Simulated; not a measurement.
# Phonon-limited resistivity of ordered AlNi, part 2 of 3

Each step names its level of theory.

So far. Step 3 (Relaxing cell and atoms): The largest force is now zero by symmetry and the largest stress component 0.0021 GPa. Step 4 (Tight relaxation): The largest force is now zero by symmetry and the largest stress component 0.0082 GPa, small enough for phonons. The relaxed cell has a = 2.862 Å (conventional setting).

The structure was built from a prototype and need not be the compound's stable phase.

## Step 5: Phonons: q 2×2×2, k 6×6×6

Level of this step: DFT PBEsol, scalar-relativistic, plane waves, PAW.

Couplings are defined for a stable lattice alone, so phonons come first.

File input.yaml:

```yaml
crystal:
  lattice:
    - [2.8615494398, 0.0, 0.0]
    - [0.0, 2.8615494398, 0.0]
    - [0.0, 0.0, 2.8615180132]
  atoms:
    - { symbol: Al, position: [0.0, 0.0, 0.0] }
    - { symbol: Ni, position: [0.5, 0.5, 0.5] }
kpoints:
  mp_grid: { grid: [6, 6, 6] }
hamiltonian:
  xc: pbesol
scf:
  occupations: { method: methfessel_paxton, width: 0.2 }
output:
  eigenvalues: true
phonons:
  method: dfpt
  qmesh: [2, 2, 2]
  temperatures: { t_max: 1000, t_step: 50 }
  qpath:
    path:
      - [[0.0, 0.0, 0.0], [0.0, 0.50000183, 0.0], [0.50000183, 0.50000183, 0.0], [0.0, 0.0, 0.0], [0.50000183, 0.50000183, 0.49999634], [0.0, 0.50000183, 0.0]]
      - [[0.50000183, 0.50000183, 0.49999634], [0.50000183, 0.50000183, 0.0]]
    npoints: 10
```

Started as:

```bash
$ dft run input.yaml --threads 4 --pin off --max-ram 8192MiB --backend cpu --events-out ev --progress --plain --runs-dir out
```

Numbers of over 12 decimals in the logs are rounded to 6 here.

The log of the run:

```text
Warning: 32 symmetry operations that the atoms keep within the bar at which the run's group was sought (crystal.symmetry.tolerance 1.0e-5, or twice it) were not taken beside the 16 unitary ones that the detection took (of a slab, those that keep its plane). If the more symmetric cell is meant, write the vectors of crystal.lattice to more decimals, or, with the positions in fractional coordinates, give it by lengths a [...]
[...]
Crystal: 2 atoms, lattice volume = 23.431 Å³
Basis set: ecut = 420 eV, 461 PW (Γ), exchange–correlation on 40×40×40 points (8 copies of the dense FFT grid, shifted against one another)
Bands: 15, of which v1, the nominal top of the filled ones, is band 11 counted from 1 (10 counted from 0)
Symmetry: 16 space group operations
k-points: 40 of 216
[...]
SCF iter   1: F=—  HF=-6330.843698 eV  |F-HF|=—  |Δ(HF+E_count)|=         —  Δρ=2.05e-2  dr2=5.85e-2  ethr=1.77e-3  ⟨swp⟩=4.1  Hψ=2695  notcnv=0
[...]
SCF iter   7: F=-6330.835599 eV  HF=-6330.835599 eV  |F-HF|=1.82e-12  |Δ(HF+E_count)|=  1.64e-11  S|Δr|=    0.00e0  Δρ=1.04e-7  dr2=4.83e-13  ethr=1.00e-12  ⟨swp⟩=6.0  Hψ=2621  notcnv=0
SCF 1 converged in 7 iterations: F = -6330.835599 eV  dr2 = 4.83e-13
[...]
phonons: the bands overlap, so this run is a metal and interpolates without the dipole-dipole term. If the crystal is really an insulator or semiconductor, its LO-TO splitting is missing
NSCF: frozen V_eff on 40 k-points
[...]
DFPT response loops at q = (0, 0, 0) (fractional): preconditioner auto → Kerker (q_TF=auto, 2.679 Å⁻¹) (partly filled bands, converged f_vac=0.000); β = 1.00, the filter's whole step (`scf.mixing.beta` (0.50) is not read by the response loops under this deck's `scf.mixing.preconditioner`; to damp them name `kerker` or `kerker_dos`, under which they read `scf.mixing.beta`, and type it under 1.00, their step now; both keys bind the ground state too); Broyden in place of MSR1
[...]
SCF converged after 7 iterations
Stability not checked: this state was not tested for a lower state beside it, because cold or Methfessel-Paxton smearing, or corrected tetrahedra, fill the levels in a way that the test cannot read (fill_not_monotonic; see scf.lower_state_search)
Free energy (F): -6330.835599 eV
[...]
Internal energy: -6330.833684 eV  (E = F + TS)
E sigma→0 (E₀):  -6330.835120 eV
Entropy (-TS):   -0.001915 eV (-0.958 meV/atom)
Fermi energy:    14.266614 eV
[...]
--- Band table (eV; the first three rows and the last of 40) ---
  k-point 0: bands = [... 7 lower, 12.6102, 12.6102, 12.6102, 19.7596, 19.7596, 19.7600, 22.3805, 22.3806]
  k-point 1: bands = [... 7 lower, 12.4043, 12.4043, 12.6332, 16.6371, 20.4220, 20.4220, 22.3990, 24.9243]
  k-point 2: bands = [... 7 lower, 12.0427, 12.0427, 12.6796, 14.0476, 22.1645, 22.1645, 22.4445, 26.9273]
  k-point 39: bands = [... 7 lower, 13.1863, 13.1863, 16.1296, 16.1296, 16.1296, 18.0950, 18.7668, 18.7670]
--- Phonons (Γ-DFPT): 4 representative perturbations + reference (Σ response iterations 13) ---
  ASR residual: 6.912e-5 → 0.000e0 eV/Å²; symmetrization residual: 5.555e-7 eV/Å²
  ASR residual per site (eV/Å²): 6.91e-5 2.18e-5
  Γ frequencies (cm⁻¹): 0.00 0.00 0.00 303.57 303.57 303.57
--- Phonons (arbitrary-q DFPT): 6 irreducible q on the 2×2×2 mesh ---
  q = [0.0000, 0.0000, 0.0000] (star 1, of the zone-centre solve; hermiticity 1.77e-7, symmetrization 1.82e-13): -0.00 0.00 0.00 303.57 303.57 303.57
  q = [0.0000, 0.0000, -0.5000] (star 1, 4 solved perturbations in 208 linear systems a pass and spin channel, the states on 64 of 216 k-point pairs; hermiticity 6.94e-7, symmetrization 3.43e-7): 177.02 177.02 199.61 271.35 271.35 379.79
  q = [0.0000, -0.5000, 0.0000] (star 2, 6 solved perturbations on 64 of 216 k-point pairs; hermiticity 7.03e-7, symmetrization 3.31e-7): 177.02 177.02 199.60 271.34 271.35 379.78
[...]
sum rule: each row above includes the acoustic sum rule's correction from the zone centre's row sums; it moved no ω² by more than (0.83 cm⁻¹)²
  mesh force constants: q→R imaginary residual 1.95e-17; ASR residual 6.912e-5 → 0.000e0 eV/Å²; symmetrization residual 2.117e-15 eV/Å²
  interpolated dispersion: 62 rows × 6 modes
  density of states and harmonic sums: on the 22×22×22 q-mesh, interpolated from the force constants of a 2×2×2 supercell (no non-analytic term)
  largest difference from the sums on the solved wave vectors: F 6.39e-2 eV, S 9.62e-5 and C_V 3.23e-5 eV/K
  zero-point energy: 0.089180 eV/cell   skipped modes (ω ≤ 0): 3   left out of the sums: 4.70e-5 of the cell's modes: C_V's classical limit lies that fraction below 3 k_B per atom; for a crystal, a wire or a layer, F and S can be off by more, and a phonons.interpolated_qmesh denser along its periods is the remedy for the sampling
```

The job ended after 23 s (4 threads of Arm Neoverse N1, shared host; peak memory 0.41 GiB).

In the SCF lines HF is the Harris–Foulkes energy and dr2 the Hartree energy of the density residual, in eV; the loop may stop once dr2 is under the threshold and the program's other checks hold. Hψ counts applications of the Hamiltonian.

Numbers from this step:

```
zero point energy                                                              : 0.08918 eV/cell
share of imaginary modes in the plain interpolation between solved wavevectors : 0
highest frequency, solved or plainly interpolated                              : 379.8 cm⁻¹
Debye temperature (second moment)                                              : 474 K
```

Solved on the 2×2×2 mesh alone; all other wavevectors are interpolated. The phonon branches at the labelled points (cm⁻¹):

| point | branch 1 | branch 2 | branch 3 | branch 4 | branch 5 | branch 6 |
| --- | --- | --- | --- | --- | --- | --- |
| Γ | 0 | 0 | 0 | 304 | 304 | 304 |
| halfway | 116 | 116 | 152 | 292 | 292 | 339 |
| X | 177 | 177 | 200 | 271 | 271 | 380 |
| halfway | 156 | 156 | 188 | 267 | 324 | 368 |
| M | 127 | 127 | 199 | 263 | 359 | 359 |
| halfway | 113 | 152 | 183 | 282 | 313 | 345 |
| Γ | 0 | 0 | 0 | 304 | 304 | 304 |
| halfway | 149 | 149 | 176 | 315 | 329 | 329 |
| R | 184 | 184 | 184 | 351 | 351 | 351 |
| halfway | 153 | 161 | 186 | 307 | 326 | 362 |
| X | 177 | 177 | 200 | 271 | 271 | 380 |
| jump to R | 184 | 184 | 184 | 351 | 351 | 351 |
| halfway | 157 | 157 | 192 | 310 | 355 | 355 |
| M | 127 | 127 | 199 | 263 | 359 | 359 |

The phonon branches as a text plot (rows in cm⁻¹):

```
    372 |      ******                                *****
    356 |    **      ********               *********     *******
    340 |   *       **    *  **          ****    ***       *
    324 |  *               **  *     ******       ***       *
    309 |**        *         ********   *           ***      *
    293 |  ***    *           ***   ****             * *
    277 |     *****       ****                        ****    **
    261 |          *******                                      *
    245 |
    229 |
    214 |
    198 |      ***  ******                              **   ****
    182 |     * ****      ****         **   *****************
    166 |    * *  **      *** *      **  ****     ******   **
    150 |   * *     *    *   * *        *          ***       *
    135 |    *       *****    *        *                      ***
    119 |   *             ****      *
    103 |  *                  ***    **
     87 |                      *
     71 | **                    *  **
     55 | *                     **
     40 |*                       * *
     24 |*                       *
      8 |                         *
         Γ      X      M          Γ            R        X|R     M
```

Lowest modes at the softest wavevector of the mesh. The modes at q = (0.500, 0.500, 0.000) (shares of kinetic energy by element, %):

```csv
mode,frequency (cm⁻¹),Al %,Ni %
1,127.2,16,84
2,127.2,16,84
3,199.1,0,100
4,263.2,100,0
5,359.0,84,16
6,359.0,84,16
```

Displacements in mode 2 (127.2 cm⁻¹), the largest set to 1, in the home cell:
```
Al1  0.00 -0.65  0.00
Ni2 -1.00  0.00  0.00
```

Displacements in mode 5 (359.0 cm⁻¹), the largest set to 1, in the home cell:
```
Al1  1.00  0.00  0.00
Ni2  0.00 -0.30  0.00
```

Among the solved wavevectors the lowest mode, translations apart, is 127 cm⁻¹, so these are real on this k mesh.

## Step 6: Resistivity: q 2×2×2, k 6×6×6, scattering 8×8×8

A first run on coarse meshes.

Changes to input.yaml since step 5:

```diff
@@ -25 +25,5 @@
     npoints: 10
+  electrical_resistivity:
+    mesh: [8, 8, 8]
+    temperatures: [20.0, 50.0, 77.0, 100.0, 150.0, 200.0, 300.0, 400.0, 600.0, 800.0]
+  electron_occupations: "off"
```

The log of the run:

```text
[...]
Crystal: 2 atoms, lattice volume = 23.431 Å³
Basis set: ecut = 420 eV, 461 PW (Γ), exchange–correlation on 40×40×40 points (8 copies of the dense FFT grid, shifted against one another)
Bands: 15, of which v1, the nominal top of the filled ones, is band 11 counted from 1 (10 counted from 0)
Symmetry: 16 space group operations
k-points: 40 of 216
[...]
SCF iter   1: F=—  HF=-6330.843698 eV  |F-HF|=—  |Δ(HF+E_count)|=         —  Δρ=2.05e-2  dr2=5.85e-2  ethr=1.77e-3  ⟨swp⟩=4.1  Hψ=2695  notcnv=0
[...]
SCF iter   7: F=-6330.835599 eV  HF=-6330.835599 eV  |F-HF|=1.82e-12  |Δ(HF+E_count)|=  1.64e-11  S|Δr|=    0.00e0  Δρ=1.04e-7  dr2=4.83e-13  ethr=1.00e-12  ⟨swp⟩=6.0  Hψ=2621  notcnv=0
SCF 1 converged in 7 iterations: F = -6330.835599 eV  dr2 = 4.83e-13
[...]
SCF iter   1: F=—  HF=-6330.843698 eV  |F-HF|=—  |Δ(HF+E_count)|=         —  Δρ=2.05e-2  dr2=5.85e-2  ethr=1.77e-3  ⟨swp⟩=4.1  Hψ=2695  notcnv=0
[...]
SCF iter   7: F=-6330.835599 eV  HF=-6330.835599 eV  |F-HF|=9.09e-13  |Δ(HF+E_count)|=  2.00e-11  S|Δr|=    0.00e0  Δρ=1.04e-7  dr2=4.83e-13  ethr=1.00e-12  ⟨swp⟩=3.0  Hψ=1498  notcnv=0
SCF 2 converged in 7 iterations: F = -6330.835599 eV  dr2 = 4.83e-13
[...]
SCF converged after 7 iterations
[...]
Free energy (F): -6330.835599 eV
[...]
Internal energy: -6330.833684 eV  (E = F + TS)
E sigma→0 (E₀):  -6330.835120 eV
Entropy (-TS):   -0.001915 eV (-0.958 meV/atom)
Fermi energy:    14.266614 eV
[...]
--- Band table (eV; the first three rows and the last of 40) ---
  k-point 0: bands = [... 7 lower, 12.6102, 12.6102, 12.6102, 19.7596, 19.7596, 19.7600, 22.3805, 22.3806]
  k-point 1: bands = [... 7 lower, 12.4043, 12.4043, 12.6332, 16.6371, 20.4220, 20.4220, 22.3990, 24.9243]
  k-point 2: bands = [... 7 lower, 12.0427, 12.0427, 12.6796, 14.0476, 22.1645, 22.1645, 22.4445, 26.9273]
  k-point 39: bands = [... 7 lower, 13.1863, 13.1863, 16.1296, 16.1296, 16.1296, 18.0950, 18.7668, 18.7670]
[...]
ASR residual: 6.735e-5 → 0.000e0 eV/Å²; symmetrization residual: 2.341e-7 eV/Å²
  ASR residual per site (eV/Å²): 6.74e-5 2.53e-6
  Γ frequencies (cm⁻¹): 0.00 0.00 0.00 303.57 303.57 303.57
--- Phonons (arbitrary-q DFPT): 6 irreducible q on the 2×2×2 mesh ---
[...]
interpolated dispersion: 62 rows × 6 modes
[...]
--- Electrical resistivity: potentials and phonons of a 2×2×2 supercell ---
  scattering by harmonic phonons alone, with no dipole-dipole term; scattering by other electrons, impurities, surfaces and spin disorder is left out, and so is spin–orbit coupling
  the resistivity is that of a variational response, whose dependence on the energy is improved iteratively
  at the Fermi level of each mesh (of a tensor a third of its trace):
           mesh   spin    states/(eV spin)  plasma energy (eV)         λ      λ_tr    ħω_log (meV)
          8×8×8                     0.4205              6.4619    0.2333    0.3053          22.490
          4×4×4                     0.2606              5.5885    0.1730    0.2543          23.279
  resistivity on the deck's mesh, µΩ·cm:
     T (K)       trace/3  mesh converged            xx            yy            zz    lowest order   relaxation time
     20.00     5.5974e-4              no     5.5974e-4     5.5974e-4     5.5973e-4       2.0544e-3         7.0012e-4
     50.00     1.2031e-1              no     1.2031e-1     1.2031e-1     1.2031e-1       2.9806e-1         1.2343e-1
     77.00     5.8550e-1             yes     5.8550e-1     5.8550e-1     5.8550e-1        1.0076e0         5.2807e-1
    100.00      1.1792e0             yes      1.1792e0      1.1792e0      1.1792e0        1.7349e0          1.0156e0
    150.00      2.6465e0              no      2.6465e0      2.6465e0      2.6466e0        3.3897e0          2.2375e0
    200.00      4.1168e0              no      4.1168e0      4.1168e0      4.1169e0        5.0214e0          3.4874e0
    300.00      6.9099e0              no      6.9099e0      6.9099e0      6.9100e0        8.1616e0          5.8804e0
    400.00      9.5708e0              no      9.5707e0      9.5707e0      9.5709e0        1.1195e1          8.1621e0
    600.00      1.4721e1              no      1.4721e1      1.4721e1      1.4721e1        1.7114e1          1.2575e1
    800.00      1.9772e1              no      1.9772e1      1.9772e1      1.9772e1        2.2951e1          1.6901e1
  mean free path at 20 K (of a tensor a third of its trace): 199890 nm by what each carries, 147855 by the Fermi surface alone
  Hall coefficient in a weak field at 20 K (a third of the trace): 9.368e-11 m³/C (how far it moves between the two finest meshes is not known); by each state's relaxation time: 9.146e-11 m³/C; by a constant relaxation time: 3.649e-11 m³/C
[...]
the resistivity times a path that all electrons share, by the Fermi surface of the deck's mesh alone (a third of the trace): 8.276e-16 Ω·m²
  not converged in the mesh (λ; λ_tr; the resistivity at 20 K by 41.57 %; the resistivity at 50 K by 4.97 %; the resistivity at 150 K by 3.67 %; the resistivity at 200 K by 5.98 %; the resistivity at 300 K by 8.28 %; the resistivity at 400 K by 9.27 %; the resistivity at 600 K by 10.19 %; the resistivity at 800 K by 10.72 %): between neighbouring meshes, the two finest first, λ moves by 25.84 %, λ_tr by 16.70 % and the resistivity by up to 41.57 %; an estimate, no bound, puts it up to 6.0e-7 % above the Boltzmann equation's exact value after up to 8 iterations (at most 30 are made, fewer where the estimate is under 1.0e-6 % of each spin channel's own resistivity)
  vibrations of 8 cells: unjudged by the run; compare a larger repeat
  the changes of the potential over all sites missed a rigid shift's by 0.00 % (the site terms' by 0.02 %)
  between the force constants' wavevectors the phonons are obtained by Fourier interpolation alone: phonons.electron_occupations is off
```

Elapsed: 45 s, on 4 threads; peak memory 0.47 GiB.

This step gave:

* resistivity at 300 K: 6.91 μΩ cm
* coupling constant λ: 0.2333
* density of states at the Fermi level: 0.4205 states/eV a spin and cell
* log mean phonon energy ħω_log: 22.49 meV
* transport coupling constant λ_tr: 0.3053, 0.3053, 0.3052 (xx, yy, zz)
* Drude plasma energy: 6.462, 6.462, 6.462 eV (xx, yy, zz)
* resistivity times mean free path: 8.276, 8.276, 8.276 × 10⁻¹⁶ Ω m² (xx, yy, zz)
* second-moment phonon energy ħω₂: 25.81 meV, from the broadened α²F curve
* coupling λ by branch: 0.0689, 0.0666, 0.0481, 0.00972, 0.0159, 0.0241 (branches by rank of frequency)

Resistivity, by row:

```csv
T (K),ρ_xx (μΩ cm),ρ_yy,ρ_zz,"ρ by Ziman's lowest order, mean","ρ by relaxation times, mean",within 2 % of the coarser mesh
20,5.60e-4,5.60e-4,5.60e-4,0.002054,7.00e-4,no
50,0.1203,0.1203,0.1203,0.2981,0.1234,no
77,0.5855,0.5855,0.5855,1.008,0.5281,yes
100,1.179,1.179,1.179,1.735,1.016,yes
150,2.647,2.647,2.647,3.39,2.238,no
200,4.117,4.117,4.117,5.021,3.487,no
300,6.91,6.91,6.91,8.162,5.88,no
400,9.571,9.571,9.571,11.19,8.162,no
600,14.72,14.72,14.72,17.11,12.57,no
800,19.77,19.77,19.77,22.95,16.9,no
```

Some states were left unconverged by the eigensolver. By its own test the run is not converged in the mesh. λ = 0.233 and 6.91 μΩ cm at 300 K. The run's own test puts 8 % between its two finest meshes on the component of the resistivity at 300 K that moves most, so it is not converged. By the run's own test λ moves by 26 % between its two finest scattering meshes.

## Step 7: Resistivity: q 2×2×2, k 8×8×8, scattering 12×12×12

The next rung changes the k mesh of the density and its response; the scattering mesh, which samples the Fermi surface.

Changes to input.yaml since step 6:

```diff
@@ -9,3 +9,3 @@
 kpoints:
-  mp_grid: { grid: [6, 6, 6] }
+  mp_grid: { grid: [8, 8, 8] }
 hamiltonian:
@@ -26,4 +26,3 @@
   electrical_resistivity:
-    mesh: [8, 8, 8]
+    mesh: [12, 12, 12]
     temperatures: [20.0, 50.0, 77.0, 100.0, 150.0, 200.0, 300.0, 400.0, 600.0, 800.0]
-  electron_occupations: "off"
```

The log of the run:

```text
[...]
Crystal: 2 atoms, lattice volume = 23.431 Å³
Basis set: ecut = 420 eV, 461 PW (Γ), exchange–correlation on 40×40×40 points (8 copies of the dense FFT grid, shifted against one another)
Bands: 15, of which v1, the nominal top of the filled ones, is band 11 counted from 1 (10 counted from 0)
Symmetry: 16 space group operations
k-points: 75 of 512
[...]
400.00      8.2922e0              no      8.2922e0      8.2922e0      8.2924e0        9.6653e0          7.0742e0
    600.00      1.2802e1              no      1.2802e1      1.2802e1      1.2802e1        1.4846e1          1.0940e1
    800.00      1.7265e1              no      1.7265e1      1.7265e1      1.7266e1        1.9996e1          1.4764e1
[...]
vibrations of 8 cells: unjudged by the run; compare a larger repeat
[...]
[key lines of the parts left out:]
SCF converged after 7 iterations
Free energy (F): -6330.857573 eV
Fermi energy:    14.120928 eV
```

It took 95 s on 4 threads; peak memory 0.53 GiB.

Numbers from this step:

| Quantity | Value |
| --- | --- |
| zero point energy | 0.08830 eV/cell |
| highest frequency, solved or plainly interpolated | 368.0 cm⁻¹ |
| Debye temperature (second moment) | 470 K |
| resistivity at 300 K | 5.979 μΩ cm |
| coupling constant λ | 0.2409 |
| density of states at the Fermi level | 0.41 states/eV a spin and cell |
| log mean phonon energy ħω_log | 22.1 meV |
| transport coupling constant λ_tr | 0.2984, 0.2984, 0.2984 (xx, yy, zz) |
| Drude plasma energy | 6.915, 6.915, 6.915 eV (xx, yy, zz) |
| resistivity times mean free path | 7.596, 7.596, 7.597 × 10⁻¹⁶ Ω m² (xx, yy, zz) |
| second-moment phonon energy ħω₂ | 25.28 meV, from the broadened α²F curve |
| coupling λ by branch | 0.0741, 0.0618, 0.0566, 0.0106, 0.0144, 0.0234 (branches by rank of frequency) |

Some states were left unconverged by the eigensolver. By its own test the run is not converged in the mesh. λ = 0.241 and 5.98 μΩ cm at 300 K, against 0.233 and 6.91 in the run with q 2×2×2, k 6×6×6, scattering 8×8×8 (+3.3 % and -13.5 %). The run's own test puts 24 % between its two finest meshes on the component of the resistivity at 300 K that moves most, more than that change. By the run's own test λ moves by 16 % between its two finest scattering meshes.

[end of part 2 of 3]

[Logs are printed without paths, hosts, clocks, repeated set-up lines and the standing remarks that a program may print on its own settings, such as how far it seeks lower states.]

[Hosts, paths, dates, database ids (printed as entryN), source tags and the programs' standing remarks are cut or masked in the printed files.]
